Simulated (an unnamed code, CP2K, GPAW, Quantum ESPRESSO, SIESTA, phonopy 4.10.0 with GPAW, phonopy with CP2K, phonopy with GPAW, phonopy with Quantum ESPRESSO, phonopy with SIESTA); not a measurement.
# InBS3 (Pm-3m): frozen phonons in the unit cell, part 3 of 3

Is this structure of InBS3 (Pm-3m) stable at the zone centre, and do the programs agree?

Quantum ESPRESSO 7.5; DFT PBEsol, plane waves, GBRV ultrasoft pseudopotentials (first level; the others are named where they enter).

So far, highest optical zone-centre mode (no LO-TO term) (cm⁻¹): step 5 (from forces to phonons, Quantum ESPRESSO PBEsol (own cell)) 264; step 7 (force constants by phonopy, SIESTA PBEsol TZP) 259; step 10 (force constants by phonopy, CP2K PBEsol DZVP-MOLOPT-SR-GTH) 266.

The structure was built from a prototype and need not be the compound's stable phase.

## (13) Force constants by phonopy, GPAW LDA dzp

Level of this step: DFT LDA, scalar-relativistic, numerical atomic orbitals (dzp), GPAW PAW setups (phonopy 4.10.0 with GPAW).

The input, phonons.py:

```python
import numpy as np
import phonopy

ph = phonopy.load('phonopy_disp.yaml', produce_fc=False, is_nac=False)
f = np.load('forces.npy')
ph.forces = f - f.mean(axis=1, keepdims=True)
ph.produce_force_constants()
ph.symmetrize_force_constants()
ph.run_qpoints([[0, 0, 0]])
print('THz', np.round(ph.qpoints.frequencies[0], 3))
ph.set_irreps([0, 0, 0], degeneracy_tolerance=0.05)
ph.show_irreps()
```

Launch:

```sh
$ python phonons.py
```

The program printed:

```text
THz [-12.279 -12.279 -12.279  -0.     -0.      0.      1.794   1.794   1.794
   2.33    2.33    2.33    8.142   8.142   8.142]

-------------------------------
  Irreducible representations
-------------------------------
q-point: [0. 0. 0.]
Point group: m-3m
Point group at q-point: m-3m

Original rotation matrices:

     1         2         3         4         5         6
 --------  --------  --------  --------  --------  --------
  1  0  0  -1  0  0   0 -1  0   0  1  0  -1  0  0   1  0  0
  0  1  0   0 -1  0   1  0  0  -1  0  0   0 -1  0   0  1  0
  0  0  1   0  0 -1   0  0  1   0  0 -1   0  0  1   0  0 -1

     7         8         9        10        11        12
 --------  --------  --------  --------  --------  --------
[...]
13        14        15        16        17        18
 --------  --------  --------  --------  --------  --------
[...]
37        38        39        40        41        42
[...]
43        44        45        46        47        48
[...]
Transformation matrix:

 1.000  0.000  0.000
[...]
C2        sgd       C3        S6        C4        S4
[...]
C3        S6        C2        sgd       C3        S6
[...]
C4        S4        C3        S6        C4        S4
[...]
C3        S6        C2        sgd       C3        S6
 --------  --------  --------  --------  --------  --------
[...]
C2        sgd       C3        S6        C4        S4
 --------  --------  --------  --------  --------  --------
[...]
0  0 -1   0  0  1   0  0 -1   0  0  1   0  0 -1   0  0  1
  0 -1  0   0  1  0  -1  0  0   1  0  0   0  1  0   0 -1  0

Character table:

  1 ( -12.279): T1u
    ( 3,   0.0) ( 3, 180.0) ( 1,   0.0) ( 1, 180.0) ( 1, 180.0) ( 1,   0.0)
    ( 1,   0.0) ( 1, 180.0) ( 1, 180.0) ( 1,   0.0) ( 1, 180.0) ( 1,   0.0)
    ( 1, 180.0) ( 1,   0.0) ( 1, 180.0) ( 1,   0.0) ( 0,   0.0) ( 0,   0.0)
[...]
4 (  -0.000): T1u
[...]
7 (   1.794): T2u
[...]
10 (   2.330): T1u
[...]
13 (   8.142): T1u
[...]
( 0,   0.0) ( 0,   0.0) ( 1, 180.0) ( 1,   0.0) ( 0,   0.0) ( 0,   0.0)
    ( 1, 180.0) ( 1,   0.0) ( 0,   0.0) ( 0,   0.0) ( 1,   0.0) ( 1, 180.0)
```

Numbers from this step:

| Item | Value |
| --- | --- |
| highest optical zone-centre mode (no LO-TO term) | 271.6 cm⁻¹ |
| lowest optical zone-centre mode | -409.6 cm⁻¹ |

No LO-TO term; unit eigenvectors of the mass-weighted matrix. Modes at Γ, with each element's share of the kinetic energy (negative means imaginary):

```csv
mode,frequency (cm⁻¹),symmetry,In %,B %,S %
1,-409.6,T1u,0,85,15
2,-409.6,T1u,0,85,15
3,-409.6,T1u,0,85,15
4,0.0,T1u,52,5,43
5,0.0,T1u,52,5,43
6,0.0,T1u,52,5,43
7,59.8,T2u,0,0,100
8,59.8,T2u,0,0,100
9,59.8,T2u,0,0,100
10,77.7,T1u,48,7,45
11,77.7,T1u,48,7,45
12,77.7,T1u,48,7,45
13,271.6,T1u,0,3,97
14,271.6,T1u,0,3,97
15,271.6,T1u,0,3,97
```

The highest optical mode goes from 264 cm⁻¹ in the first level to 272 cm⁻¹ in the same cell, which was relaxed with PBEsol and not with LDA.

## (14) The two compared: Quantum ESPRESSO PBEsol GBRV ultrasoft 40 (own cell) and GPAW LDA dzp

Worked out from the results:

- root-mean-square difference: 10.16 cm⁻¹
- largest difference: 17.03 cm⁻¹

Optical modes, paired by symmetry label. Frequencies side by side, by row:

```csv
q (reciprocal lattice),mode,Quantum ESPRESSO PBEsol GBRV ultrasoft 40 (own cell) (cm⁻¹),GPAW LDA dzp (cm⁻¹)
0 0 0,1,-415.9,-409.6
0 0 0,2,-415.9,-409.6
0 0 0,3,-415.9,-409.6
0 0 0,7,60.69,77.72
0 0 0,8,60.69,77.72
0 0 0,9,60.69,77.72
0 0 0,10,64.59,59.83
0 0 0,11,64.59,59.83
0 0 0,12,64.59,59.83
0 0 0,13,263.9,271.6
0 0 0,14,263.9,271.6
0 0 0,15,263.9,271.6
```

The largest difference on the solved modes is 17.0 cm⁻¹, 4.1 % of the first level's largest frequency in size, on a mode that goes from 61 to 78 cm⁻¹.

## (15) All levels side by side

Results are set side by side.

Optical modes at the zone centre, no LO-TO term. Levels:

```csv
level,volume (Å³/atom),highest (cm⁻¹),median (cm⁻¹),lowest optical (cm⁻¹),imaginary modes
Quantum ESPRESSO PBEsol GBRV ultrasoft 40 (own cell),15.26,263.9,62.6,-415.9,3
SIESTA PBEsol TZP,15.26,259,19.5,-379.1,6
CP2K PBEsol DZVP-MOLOPT-SR-GTH 800,15.26,266.4,8.5,-401.3,6
GPAW LDA dzp,15.26,271.6,68.8,-409.6,3
```

The highest mode spans 259.0 to 271.6 cm⁻¹ over the rows.

## (16) What came out

```json
{
  "space group after relaxation": "Pm-3m",
  "highest and lowest optical mode, Quantum ESPRESSO PBEsol GBRV ultrasoft 40 (own cell)": "264 and -416 cm⁻¹",
  "highest and lowest optical mode, SIESTA PBEsol TZP": "259 and -379 cm⁻¹",
  "highest and lowest optical mode, CP2K PBEsol DZVP-MOLOPT-SR-GTH 800": "266 and -401 cm⁻¹",
  "highest and lowest optical mode, GPAW LDA dzp": "272 and -410 cm⁻¹",
  "highest optical zone-centre mode (no LO-TO term) (first level)": "263.9 cm⁻¹"
}
```

With Quantum ESPRESSO PBEsol the optical modes of InBS3 at the zone centre run from 416i to 264 cm⁻¹, so the structure is a saddle point at this level. In the first level's cell, GPAW LDA dzp misses Quantum ESPRESSO PBEsol GBRV ultrasoft 40 by 2.4 %, and CP2K PBEsol DZVP-MOLOPT-SR-GTH 800, the farthest, misses it by 14 % of its largest frequency in size (root mean square). Of the further levels SIESTA PBEsol TZP and CP2K PBEsol DZVP-MOLOPT-SR-GTH 800 stand closest, 3.6 % apart by the same measure, nearer to each other than either is to the first. Imaginary modes count as negative numbers here; near zero a small change of the force constants moves a frequency far, so these shares overstate differences in soft modes and another measure could rank the levels otherwise. The levels ran on unlike k meshes (10×10×10 and 8×8×8), which enters the differences in a metal. Every level has imaginary modes at the zone centre, so this structure is a saddle point. These are harmonic frequencies at zero temperature: anharmonic shifts and linewidths and thermal expansion are left out. The functional closes or nearly closes the gap here, so the crystal was run with smearing as for a metal, whatever it is in nature. The unnamed code's run uses PAW files made for PBE under another functional. The structure is a hypothetical one, built on a prototype. The electrons are smeared by 0.0999611 and 0.1 eV in the forces, which acts like an electron temperature; in a metal or semimetal, modes can move by several per cent with it and with the k mesh.

Wall times in the study that this comes from, which may hold more runs than are used here (InBS3, 5 atoms), on shared hosts:

| program | run | level | k-mesh | cutoff | basis | supercell | hardware | wall time |
| --- | --- | --- | --- | --- | --- | --- | --- | --- |
| unnamed code | SCF | PBEsol | 4×4×4 | 420 eV | – | – | 4 threads of Arm Neoverse V2 | 0.99 s |

[Host names and launcher messages were left out of these logs when they were recorded.]

[Logs are printed without paths, hosts, clocks, repeated set-up lines and the standing remarks that a program may print on its own settings, such as how far it seeks lower states.]

[Hosts, paths, dates, database ids (printed as entryN), source tags and the programs' standing remarks are cut or masked in the printed files.]
